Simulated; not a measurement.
An input for the program (BP (honeycomb multilayer)):

```yaml
crystal:
  lattice:
    - [3.2019886682, 0.0, 0.0]
    - [-1.6009943341, 2.7730035293, 0.0]
    - [0.0, 0.0, 38.7]
  atoms:
    - { symbol: B, position: [0.3333333333, 0.6666666667, 0.3999601721] }
    - { symbol: P, position: [0.6666666667, 0.3333333333, 0.3999695886] }
    - { symbol: B, position: [0.6666666667, 0.3333333333, 0.5] }
    - { symbol: P, position: [0.3333333333, 0.6666666667, 0.5] }
    - { symbol: B, position: [0.3333333333, 0.6666666667, 0.6000398279] }
    - { symbol: P, position: [0.6666666667, 0.3333333333, 0.6000304114] }
  periodic: [true, true, false]
kpoints:
  mp_grid: { grid: [6, 6, 1] }
  band_path:
    path:
      - [0.0, 0.0, 0.0]
      - [0.5, 0.0, 0.0]
      - [0.3333333333, 0.3333333333, 0.0]
      - [0.3, 0.3, 0.0]
      - [0.3833333333, 0.2333333333, 0.0]
      - [0.3666666667, 0.2666666667, 0.0]
    npoints: 1
hamiltonian:
  xc: hse06
scf:
  occupations: { method: fixed }
  n_extra_bands: 6
output:
  eigenvalues: true
  write_density: true
  write_potential: true
  elf: true
  volumetric_format: npy
```

```sh
dft run input.yaml --threads 4 --pin off --max-ram 17510MiB --backend cpu --events-out ev --progress --plain --runs-dir out
```

Q: How long will it take on 4 threads of Arm Neoverse V2, shared host, and how much memory?

It took 95 s; on shared hardware allow 48 s to 3.2 min. Peak host memory was 3.9 GiB. The sizes that set the cost: 6801 plane waves a state, 7 irreducible k points and 15 SCF cycles.

Exact exchange couples every pair of k points and filled bands, so it costs far more than a semilocal run.

[Paths, hosts, dates, memory and timing lines, banners, echoed tables and standing remarks are left out of the program output.]

[Logs are printed without paths, hosts, clocks, repeated set-up lines and the standing remarks that a program may print on its own settings, such as how far it seeks lower states.]

[Runs of the session that timed out or met a known fault of the program may be left out.]

[Cells called generated may have been cut or substituted from an entry of the Crystallography Open Database or the Materials Project.]

[Hosts, paths, dates, database ids (printed as entryN), source tags and the programs' standing remarks are cut or masked in the printed files.]
